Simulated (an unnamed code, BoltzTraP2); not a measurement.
**CdSnS2 (invented, alpha-NaFeO2 type): deformation potentials from strained cells**

Aim: how do the band edges of CdSnS2 (invented, alpha-NaFeO2 type) move and split under small strains? The cell was relaxed beforehand at this level; its volume lies 5.6 % over that of the starting entry.

Main program and level: unnamed code; DFT PBE, scalar-relativistic, plane waves, PAW.

### Step 1. The structure

The structure is trigonal, space group R-3m (No. 166). The conventional cell has a = 4.035 Å, b = 4.035 Å, c = 19.522 Å, α = 90.00°, β = 90.00°, γ = 120.00°. Nearest to Cd lie 6 S at 2.78 Å. Sn has 6 S at 2.91 Å nearest. Nearest to S lie 3 Cd at 2.78 Å and 3 Sn at 2.91 Å. Farther neighbours and most contacts between anions are not listed.

### Step 2. Tighter thresholds

The runs that follow take small differences, which need a base closer to rest than an ordinary relaxation gives.

File input.yaml:

```yaml
crystal:
  lattice:
    - [2.0174439463, 1.1647719738, 6.5072546522]
    - [-2.0174439463, 1.1647719738, 6.5072546522]
    - [0.0, -2.3295434426, 6.5072547426]
  atoms:
    - { symbol: Cd, position: [1.0, 0.0, 0.0] }
    - { symbol: Sn, position: [0.5, 0.5, 0.5] }
    - { symbol: S, position: [0.2558395048, 0.2558395048, 0.2558395048] }
    - { symbol: S, position: [0.7441604952, 0.7441604952, 0.7441604952] }
kpoints:
  mp_grid: { grid: [12, 12, 12] }
hamiltonian:
  xc: pbe
scf:
  occupations: { method: fixed }
output:
  forces: true
  stress: true
  eigenvalues: true
  write_density: true
  write_potential: true
  elf: true
  volumetric_format: npy
relax:
  adjacent_minimum: "off"
  f_tol: 0.001
  max_steps: 60
  cell: { stress_tol: 0.01 }
```

On the command line:

```sh
$ dft run input.yaml --threads 2 --pin off --max-ram 5120MiB --backend cpu --events-out ev --progress --plain --runs-dir out
```

Numbers of over 12 decimals in the logs are rounded to 6 here.

Output:

```text
[...]
cell:  # Å, volume = 91.7469 Å³
    - [2.017444, 1.164772, 6.507255]
    - [-2.017444, 1.164772, 6.507255]
    - [0.0, -2.329543, 6.507255]
  atoms:
    - { symbol: Cd, position: [1.000000, 0.0, -5.551115123125783e-17] }
    - { symbol: Sn, position: [0.5, 0.5, 0.5] }
    - { symbol: S, position: [0.2558395048, 0.2558395048, 0.2558395048] }
    - { symbol: S, position: [0.744160, 0.744160, 0.744160] }
[key lines of the parts left out:]
SCF converged after 5 iterations
Free energy (F): -16084.611670 eV
Fermi energy:    9.197445 eV
P = ⅓ Tr σ = -0.0006 GPa (-0.006 kbar)
```

Wall time 24 s (2 threads of Intel Xeon Platinum 8375C at 2.90GHz (Ice Lake), shared host); peak memory 0.72 GiB; 43 s of CPU time.

Little changed from the start: no atom moved by 0.005 Å and no cell edge by 0.1 %.

This step gave:

- free energy: -16084.6117 eV
- pressure: -5.71e-4 GPa
- energy per atom: -4021.1529 eV
- volume per atom: 22.94 Å³
- VBM k: 0.4167, -0.5, -0.5
- CBM k: 0, 0, -0.5
- gap on the ground-state mesh: 0.4007 eV
- direct gap on the ground-state mesh: 0.7303 eV

### Step 3. Effective masses

Central differences along 13 directions give the curvature at each extremum. Two step lengths are used, which the caption names.

input.yaml, the sections that differ from step 2:

```yaml
scf:
  occupations: { method: gaussian, width: 0.01 }
  n_extra_bands: 10
output:
  eigenvalues: true
  eigenstates:
    kpoints:
      - [0.0, 0.0, -0.5]
      - [0.002568689, -0.002568689, -0.5]
      - [0.001483034, 0.001483034, -0.502966067]
      - [0.008285294, 0.008285294, -0.491714706]
      - [0.002865001, -0.000767674, -0.502097326]
      - [0.000767674, -0.002865001, -0.497902674]
      - [0.007674925, 0.00404225, -0.494141412]
      - [-0.00404225, -0.007674925, -0.505858588]
      [... 257 more points cut here ...]
checkpoint:
  read: start.run
  write: ck
  compress: false
  write_wavefunctions: false
  write_every: 100000
# crystal, kpoints, hamiltonian: as in step 2
# relax: removed
```

Output:

```text
Warning: checkpoint.read: basis.xc_grid differs: saved 2, current 1 (points along each axis for each point of the dense box; where the key is left out runs that use forces, runs that use the stress, dielectric runs by a finite field, finite-displacement phonons, runs of phonons.displacement_patterns under a GGA or a meta-GGA, phonons by method: dfpt, dielectric runs by the response, runs on support functions, runs on [...]
[...]
--- Band table (eV; the first three rows and the last of 189) ---
  k-point 0: bands = [... 19 lower, 7.1128, 7.1128, 7.5654, 7.5654, 10.3818, 11.8032, 11.8032, 12.5651, ... 6 higher]
  k-point 1: bands = [... 19 lower, 7.0719, 7.2276, 7.4669, 7.8441, 10.6993, 11.1646, 11.9449, 13.3195, ... 6 higher]
  k-point 2: bands = [... 19 lower, 6.9595, 7.0919, 7.2276, 8.5901, 10.4188, 11.5594, 12.2795, 13.5098, ... 6 higher]
  k-point 188: bands = [... 19 lower, 7.2233, 7.3860, 7.3860, 9.1177, 9.8480, 12.4367, 12.4367, 13.1404, ... 6 higher]
[key lines of the parts left out:]
SCF converged after 6 iterations
Free energy (F): -16084.611677 eV
Fermi energy:    9.397861 eV
```

Wall time 17 s (2 threads); peak memory 0.69 GiB.

This step gave:

```yaml
gap: 0.3727 eV
least_direct_gap_at_the_extrema: 0.7303 eV
```

Principal masses from central differences at 0.008 and 0.03 1/Å; none where several bands meet, where no mass tensor could be fitted or where the gap at the point is too small for a parabola. Band extrema:

| band | point | k1 | k2 | k3 | valleys in the zone | degeneracy | E - E_VBM (eV) | direct gap there (eV) | m1 (m_e) | m2 (m_e) | m3 (m_e) | DOS mass of one valley (m_e) | conductivity mass (m_e) | non-parabolicity (1/eV) |
| --- | --- | --- | --- | --- | --- | --- | --- | --- | --- | --- | --- | --- | --- | --- |
| conduction | L | 0 | 0 | -0.5 | 3 | 1 | 0.3727 | 1.705 | 0.155 | 0.177 | 0.587 | 0.253 | 0.217 | - |
| conduction | (0.25,0.5,0.75) | 0.2497 | 0.5 | -0.2497 | 6 | 1 | 0.468 | 1.953 | 0.183 | 0.222 | 0.388 | 0.251 | 0.239 | - |
| conduction | T | -0.5 | -0.5 | -0.5 | 1 | 1 | 0.6226 | 0.7303 | 0.187 | 0.187 | 0.224 | 0.199 | 0.198 | - |
| valence | (0.44,0.5,0.56) | 0.4441 | -0.5 | -0.4441 | 6 | 1 | 0 | 1.127 | 0.258 | 0.371 | 25.6 | 1.35 | 0.454 | - |
| valence | Γ-S_0 0.56 | 0 | 0.1927 | -0.1927 | 6 | 1 | -0.1444 | 1.939 | 0.151 | 0.704 | 1.18 | 0.501 | 0.338 | - |

The refined gap is 0.373 eV, 28 meV under the value on the ground-state mesh, which misses an extremum.

### Step 4. Strained cell: uniform, +0.5 %

Uniform scaling of the cell gives the volume potentials and the stiffness against it.

The cell differs from the one that the last finished run ended in (a 6.912 → 6.946 Å, b 6.912 → 6.946 Å, c 6.912 → 6.946 Å).

File input.yaml:

```yaml
crystal:
  lattice:
    - [2.027531166, 1.1705958337, 6.5397909255]
    - [-2.027531166, 1.1705958337, 6.5397909255]
    - [0.0, -2.3411911598, 6.5397910163]
  atoms:
    - { symbol: Cd, position: [1.0, 0.0, 0.0] }
    - { symbol: Sn, position: [0.5, 0.5, 0.5] }
    - { symbol: S, position: [0.2558395048, 0.2558395048, 0.2558395048] }
    - { symbol: S, position: [0.7441604952, 0.7441604952, 0.7441604952] }
kpoints:
  mp_grid: { grid: [9, 9, 9] }
hamiltonian:
  xc: pbe
scf:
  occupations: { method: gaussian, width: 0.01 }
  n_extra_bands: 7
output:
  forces: true
  stress: true
  eigenvalues: true
  eigenstates:
    kpoints:
      - [0.0, 0.0, 0.5]
      - [0.0, 0.5, 0.0]
      - [0.5, 0.0, 0.0]
      - [-0.24970334, -0.499969148, 0.24974458]
      - [-0.24970334, 0.24974458, -0.499969148]
      - [-0.499969148, -0.24970334, 0.24974458]
      - [0.5, 0.5, 0.5]
      - [-0.444050798, 0.5, 0.444050798]
      - [-0.444050798, 0.444050798, 0.5]
      - [0.5, -0.444050798, 0.444050798]
  write_potential: true
  volumetric_format: npy
relax:
  adjacent_minimum: "off"
  f_tol: 0.002
  max_steps: 30
```

Output:

```text
[...]
--- Relaxed structure (2 steps of the walk, 2 accepted, 0 SCFs on fresh bases) ---
  F+E_penalty+E_count = -16084.60755348 eV   max|allowed force component| = 1.839e-3 eV/Å
  atoms:
    - { symbol: Cd, position: [1.0, 0.0, -5.551115123125783e-17] }
    - { symbol: Sn, position: [0.5, 0.5, 0.500000] }
    - { symbol: S, position: [0.255840, 0.255840, 0.255840] }
    - { symbol: S, position: [0.7441604952, 0.7441604952, 0.7441604952] }
[key lines of the parts left out:]
SCF converged after 6 iterations
Free energy (F): -16084.607553 eV
Fermi energy:    9.208803 eV
P = ⅓ Tr σ = -0.9096 GPa (-9.096 kbar)
```

Elapsed: 9.4 s, on 2 threads; peak memory 0.58 GiB.

No atom moved by 0.005 Å in the relaxation.

From the run's Fermi level; bands 1 to 23 are filled. Levels at the listed points:

| k1 | k2 | k3 | band 21 (eV) | band 22 (eV) | band 23 (eV) | band 24 (eV) | band 25 (eV) | band 26 (eV) |
| --- | --- | --- | --- | --- | --- | --- | --- | --- |
| 0 | 0 | 0.5 | -2.949 | -2.809 | -1.536 | 0.1689 | 2.853 | 3.477 |
| 0 | 0.5 | 0 | -2.949 | -2.809 | -1.536 | 0.1689 | 2.853 | 3.477 |
| 0.5 | 0 | 0 | -2.949 | -2.809 | -1.536 | 0.1689 | 2.853 | 3.477 |
| -0.2497 | -0.5 | 0.2497 | -2.896 | -2.786 | -1.689 | 0.2637 | 2.804 | 3.302 |
| -0.2497 | 0.2497 | -0.5 | -2.896 | -2.786 | -1.689 | 0.2637 | 2.804 | 3.302 |
| -0.5 | -0.2497 | 0.2497 | -2.896 | -2.786 | -1.689 | 0.2637 | 2.804 | 3.302 |
| 0.5 | 0.5 | 0.5 | -2.017 | -2.017 | -0.344 | 0.3868 | 2.977 | 2.977 |
| -0.4441 | 0.5 | 0.4441 | -2.007 | -1.973 | -0.2405 | 0.8862 | 2.58 | 2.84 |
| -0.4441 | 0.4441 | 0.5 | -2.007 | -1.973 | -0.2405 | 0.8862 | 2.58 | 2.84 |
| 0.5 | -0.4441 | 0.4441 | -2.007 | -1.973 | -0.2405 | 0.8862 | 2.58 | 2.84 |

The pressure is -0.91 GPa.

### Step 5. Strained cell: uniform, -0.5 %

The opposite sign, so that central differences cancel the even orders.

The cell differs from the one that the last finished run ended in (a 6.946 → 6.877 Å, b 6.946 → 6.877 Å, c 6.946 → 6.877 Å).

Changes to input.yaml since step 4:

```diff
@@ -2,5 +2,5 @@
   lattice:
-    - [2.027531166, 1.1705958337, 6.5397909255]
-    - [-2.027531166, 1.1705958337, 6.5397909255]
-    - [0.0, -2.3411911598, 6.5397910163]
+    - [2.0073567266, 1.1589481139, 6.4747183789]
+    - [-2.0073567266, 1.1589481139, 6.4747183789]
+    - [0.0, -2.3178957254, 6.4747184689]
   atoms:
```

Output:

```text
[...]
Crystal: 4 atoms, lattice volume = 90.378 Å³
Basis set: ecut = 420 eV, 1761 PW (Γ), FFT grids on a1−a2, a2, −a2+a3, exchange–correlation on 54×96×54 points (8 copies of the dense FFT grid, shifted against one another)
Bands: 30, of which v1, the nominal top of the filled ones, is band 23 counted from 1 (22 counted from 0)
Symmetry: 12 space group operations
[...]
--- Relaxed structure (3 steps of the walk, 3 accepted, 0 SCFs on fresh bases) ---
  F+E_penalty+E_count = -16084.60742017 eV   max|allowed force component| = 2.326e-6 eV/Å
  atoms:
    - { symbol: Cd, position: [1.0, 0.0, 5.551115123125783e-17] }
    - { symbol: Sn, position: [0.5, 0.5, 0.500000] }
    - { symbol: S, position: [0.255819, 0.255819, 0.255819] }
    - { symbol: S, position: [0.744181, 0.744181, 0.744181] }
[key lines of the parts left out:]
SCF converged after 7 iterations
Free energy (F): -16084.607420 eV
Fermi energy:    9.691821 eV
P = ⅓ Tr σ = 0.9767 GPa (9.767 kbar)
```

Run time: 13 s. Hardware: 2 threads; peak memory 0.57 GiB.

No atom moved by 0.005 Å in the relaxation.

From the run's Fermi level; bands 1 to 23 are filled. Levels at the listed points:

| k1 | k2 | k3 | band 21 (eV) | band 22 (eV) | band 23 (eV) | band 24 (eV) | band 25 (eV) | band 26 (eV) |
| --- | --- | --- | --- | --- | --- | --- | --- | --- |
| 0 | 0 | 0.5 | -3.097 | -2.934 | -1.573 | 0.1305 | 2.892 | 3.533 |
| 0 | 0.5 | 0 | -3.097 | -2.934 | -1.573 | 0.1305 | 2.892 | 3.533 |
| 0.5 | 0 | 0 | -3.097 | -2.934 | -1.573 | 0.1305 | 2.892 | 3.533 |
| -0.2497 | -0.5 | 0.2497 | -3.028 | -2.924 | -1.724 | 0.2257 | 2.83 | 3.34 |
| -0.2497 | 0.2497 | -0.5 | -3.028 | -2.924 | -1.724 | 0.2257 | 2.83 | 3.34 |
| -0.5 | -0.2497 | 0.2497 | -3.028 | -2.924 | -1.724 | 0.2257 | 2.83 | 3.34 |
| 0.5 | 0.5 | 0.5 | -2.108 | -2.108 | -0.3156 | 0.4138 | 3 | 3 |
| -0.4441 | 0.5 | 0.4441 | -2.106 | -2.062 | -0.2031 | 0.9231 | 2.581 | 2.85 |
| -0.4441 | 0.4441 | 0.5 | -2.106 | -2.062 | -0.2031 | 0.9231 | 2.581 | 2.85 |
| 0.5 | -0.4441 | 0.4441 | -2.106 | -2.062 | -0.2031 | 0.9231 | 2.581 | 2.85 |

The pressure is 0.98 GPa.

### Step 6. Strained cell: along x, +0.5 %

A stretch along x gives the potentials and stresses for that axis.

The cell differs from the one that the last finished run ended in (a 6.877 → 6.915 Å, b 6.877 → 6.915 Å, c 6.877 → 6.912 Å).

Changes to input.yaml since step 5:

```diff
@@ -2,5 +2,5 @@
   lattice:
-    - [2.0073567266, 1.1589481139, 6.4747183789]
-    - [-2.0073567266, 1.1589481139, 6.4747183789]
-    - [0.0, -2.3178957254, 6.4747184689]
+    - [2.027531166, 1.1647719738, 6.5072546522]
+    - [-2.027531166, 1.1647719738, 6.5072546522]
+    - [0.0, -2.3295434426, 6.5072547426]
   atoms:
```

Output:

```text
[...]
Crystal: 4 atoms, lattice volume = 92.206 Å³
Basis set: ecut = 420 eV, 1799 PW (Γ), FFT grids on a1−a2, a2, −a2+a3, exchange–correlation on 60×96×60 points (8 copies of the dense FFT grid, shifted against one another)
Bands: 30, of which v1, the nominal top of the filled ones, is band 23 counted from 1 (22 counted from 0)
Symmetry: 4 space group operations
[...]
--- Relaxed structure (2 steps of the walk, 2 accepted, 0 SCFs on fresh bases) ---
  F+E_penalty+E_count = -16084.61084758 eV   max|allowed force component| = 9.787e-4 eV/Å
  atoms:
    - { symbol: Cd, position: [1.0, -5.551115123125783e-17, -5.551115123125783e-17] }
    - { symbol: Sn, position: [0.5, 0.5, 0.500000] }
    - { symbol: S, position: [0.255437, 0.255437, 0.256640] }
    - { symbol: S, position: [0.744563, 0.744563, 0.743360] }
[key lines of the parts left out:]
SCF converged after 6 iterations
Free energy (F): -16084.610848 eV
Fermi energy:    9.360041 eV
P = ⅓ Tr σ = -0.3157 GPa (-3.157 kbar)
```

It took 21 s on 2 threads; peak memory 0.75 GiB; 41 s of CPU time.

Hardly anything moved in the relaxation; the energy changed by under 0.2 meV an atom.

From the run's Fermi level; bands 1 to 23 are filled. Levels at the listed points:

| k1 | k2 | k3 | band 21 (eV) | band 22 (eV) | band 23 (eV) | band 24 (eV) | band 25 (eV) | band 26 (eV) |
| --- | --- | --- | --- | --- | --- | --- | --- | --- |
| 0 | 0 | 0.5 | -3.013 | -2.869 | -1.555 | 0.1442 | 2.868 | 3.488 |
| 0 | 0.5 | 0 | -2.987 | -2.837 | -1.529 | 0.1729 | 2.897 | 3.517 |
| 0.5 | 0 | 0 | -2.987 | -2.837 | -1.529 | 0.1729 | 2.897 | 3.517 |
| -0.2497 | -0.5 | 0.2497 | -2.926 | -2.814 | -1.694 | 0.2618 | 2.823 | 3.304 |
| -0.2497 | 0.2497 | -0.5 | -2.924 | -2.823 | -1.684 | 0.2693 | 2.843 | 3.339 |
| -0.5 | -0.2497 | 0.2497 | -2.926 | -2.814 | -1.694 | 0.2618 | 2.823 | 3.304 |
| 0.5 | 0.5 | 0.5 | -2.058 | -2.035 | -0.3287 | 0.3968 | 2.971 | 2.998 |
| -0.4441 | 0.5 | 0.4441 | -2.036 | -2.002 | -0.2222 | 0.8982 | 2.584 | 2.846 |
| -0.4441 | 0.4441 | 0.5 | -2.039 | -1.993 | -0.2265 | 0.8981 | 2.577 | 2.842 |
| 0.5 | -0.4441 | 0.4441 | -2.036 | -2.002 | -0.2222 | 0.8982 | 2.584 | 2.846 |

### Step 7. Strained cell: along x, -0.5 %

The opposite sign, so that central differences cancel the even orders.

The cell differs from the one that the last finished run ended in (γ 34.1 → 33.8°; other edges change by under 0.2 %).

Changes to input.yaml since step 6:

```diff
@@ -2,4 +2,4 @@
   lattice:
-    - [2.027531166, 1.1647719738, 6.5072546522]
-    - [-2.027531166, 1.1647719738, 6.5072546522]
+    - [2.0073567266, 1.1647719738, 6.5072546522]
+    - [-2.0073567266, 1.1647719738, 6.5072546522]
     - [0.0, -2.3295434426, 6.5072547426]
```

Output:

```text
[...]
Crystal: 4 atoms, lattice volume = 91.288 Å³
Basis set: ecut = 420 eV, 1779 PW (Γ), FFT grids on a1−a2, a2, −a2+a3, exchange–correlation on 54×96×54 points (8 copies of the dense FFT grid, shifted against one another)
Bands: 30, of which v1, the nominal top of the filled ones, is band 23 counted from 1 (22 counted from 0)
Symmetry: 4 space group operations
[...]
--- Relaxed structure (2 steps of the walk, 2 accepted, 0 SCFs on fresh bases) ---
  F+E_penalty+E_count = -16084.61082961 eV   max|allowed force component| = 6.670e-4 eV/Å
  atoms:
    - { symbol: Cd, position: [1.0, -1.1102230246251565e-16, -1.1102230246251565e-16] }
    - { symbol: Sn, position: [0.5, 0.5, 0.500000] }
    - { symbol: S, position: [0.256241, 0.256241, 0.255035] }
    - { symbol: S, position: [0.743759, 0.743759, 0.744965] }
[key lines of the parts left out:]
SCF converged after 6 iterations
Free energy (F): -16084.610830 eV
Fermi energy:    9.527699 eV
P = ⅓ Tr σ = 0.3253 GPa (3.253 kbar)
```

Wall time 21 s (2 threads); peak memory 0.74 GiB; 42 s of CPU time.

No atom moved by 0.005 Å in the relaxation.

From the run's Fermi level; bands 1 to 23 are filled. Levels at the listed points:

| k1 | k2 | k3 | band 21 (eV) | band 22 (eV) | band 23 (eV) | band 24 (eV) | band 25 (eV) | band 26 (eV) |
| --- | --- | --- | --- | --- | --- | --- | --- | --- |
| 0 | 0 | 0.5 | -3.023 | -2.863 | -1.545 | 0.1656 | 2.885 | 3.531 |
| 0 | 0.5 | 0 | -3.049 | -2.895 | -1.571 | 0.1363 | 2.855 | 3.501 |
| 0.5 | 0 | 0 | -3.049 | -2.895 | -1.571 | 0.1363 | 2.855 | 3.501 |
| -0.2497 | -0.5 | 0.2497 | -2.989 | -2.885 | -1.711 | 0.2376 | 2.818 | 3.347 |
| -0.2497 | 0.2497 | -0.5 | -2.99 | -2.877 | -1.722 | 0.2303 | 2.799 | 3.311 |
| -0.5 | -0.2497 | 0.2497 | -2.989 | -2.885 | -1.711 | 0.2376 | 2.818 | 3.347 |
| 0.5 | 0.5 | 0.5 | -2.08 | -2.056 | -0.3231 | 0.4125 | 2.988 | 3.016 |
| -0.4441 | 0.5 | 0.4441 | -2.069 | -2.02 | -0.2141 | 0.9199 | 2.586 | 2.856 |
| -0.4441 | 0.4441 | 0.5 | -2.064 | -2.033 | -0.2096 | 0.9198 | 2.595 | 2.858 |
| 0.5 | -0.4441 | 0.4441 | -2.069 | -2.02 | -0.2141 | 0.9199 | 2.586 | 2.856 |

### Step 8. Strained cell: along z, +0.5 %

A stretch along z gives the potentials and stresses for that axis.

The cell differs from the one that the last finished run ended in (a 6.909 → 6.942 Å, b 6.909 → 6.942 Å, c 6.912 → 6.942 Å).

Changes to input.yaml since step 7:

```diff
@@ -2,5 +2,5 @@
   lattice:
-    - [2.0073567266, 1.1647719738, 6.5072546522]
-    - [-2.0073567266, 1.1647719738, 6.5072546522]
-    - [0.0, -2.3295434426, 6.5072547426]
+    - [2.0174439463, 1.1647719738, 6.5397909255]
+    - [-2.0174439463, 1.1647719738, 6.5397909255]
+    - [0.0, -2.3295434426, 6.5397910163]
   atoms:
```

Output:

```text
[...]
Crystal: 4 atoms, lattice volume = 92.206 Å³
Basis set: ecut = 420 eV, 1779 PW (Γ), FFT grids on a1−a2, a2, −a2+a3, exchange–correlation on 54×96×54 points (8 copies of the dense FFT grid, shifted against one another)
Bands: 30, of which v1, the nominal top of the filled ones, is band 23 counted from 1 (22 counted from 0)
Symmetry: 12 space group operations
[...]
--- Relaxed structure (2 steps of the walk, 2 accepted, 0 SCFs on fresh bases) ---
  F+E_penalty+E_count = -16084.61089698 eV   max|allowed force component| = 1.771e-3 eV/Å
  atoms:
    - { symbol: Cd, position: [1.0, 0.0, 0.0] }
    - { symbol: Sn, position: [0.500000, 0.500000, 0.500000] }
    - { symbol: S, position: [0.255872, 0.255872, 0.255872] }
    - { symbol: S, position: [0.744128, 0.744128, 0.744128] }
[key lines of the parts left out:]
SCF converged after 6 iterations
Free energy (F): -16084.610897 eV
Fermi energy:    9.371519 eV
P = ⅓ Tr σ = -0.2984 GPa (-2.984 kbar)
```

Elapsed: 9.9 s, on 2 threads; peak memory 0.56 GiB; 19 s of CPU time.

From the run's Fermi level; bands 1 to 23 are filled. Levels at the listed points:

| k1 | k2 | k3 | band 21 (eV) | band 22 (eV) | band 23 (eV) | band 24 (eV) | band 25 (eV) | band 26 (eV) |
| --- | --- | --- | --- | --- | --- | --- | --- | --- |
| 0 | 0 | 0.5 | -2.991 | -2.84 | -1.558 | 0.1552 | 2.832 | 3.482 |
| 0 | 0.5 | 0 | -2.991 | -2.84 | -1.558 | 0.1552 | 2.832 | 3.482 |
| 0.5 | 0 | 0 | -2.991 | -2.84 | -1.558 | 0.1552 | 2.832 | 3.482 |
| -0.2497 | -0.5 | 0.2497 | -2.956 | -2.848 | -1.712 | 0.239 | 2.787 | 3.324 |
| -0.2497 | 0.2497 | -0.5 | -2.956 | -2.848 | -1.712 | 0.239 | 2.787 | 3.324 |
| -0.5 | -0.2497 | 0.2497 | -2.956 | -2.848 | -1.712 | 0.239 | 2.787 | 3.324 |
| 0.5 | 0.5 | 0.5 | -2.035 | -2.035 | -0.3355 | 0.4051 | 2.998 | 2.998 |
| -0.4441 | 0.5 | 0.4441 | -2.034 | -1.994 | -0.2273 | 0.9108 | 2.591 | 2.854 |
| -0.4441 | 0.4441 | 0.5 | -2.034 | -1.994 | -0.2273 | 0.9108 | 2.591 | 2.854 |
| 0.5 | -0.4441 | 0.4441 | -2.034 | -1.994 | -0.2273 | 0.9108 | 2.591 | 2.854 |

(Part 1 of 2 ends here.)

[Launcher and loader lines and one remark on files are left out of these logs.]

[Logs are printed without paths, hosts, clocks, repeated set-up lines and the standing remarks that a program may print on its own settings, such as how far it seeks lower states.]

[Hosts, paths, dates, database ids (printed as entryN), source tags and the programs' standing remarks are cut or masked in the printed files.]
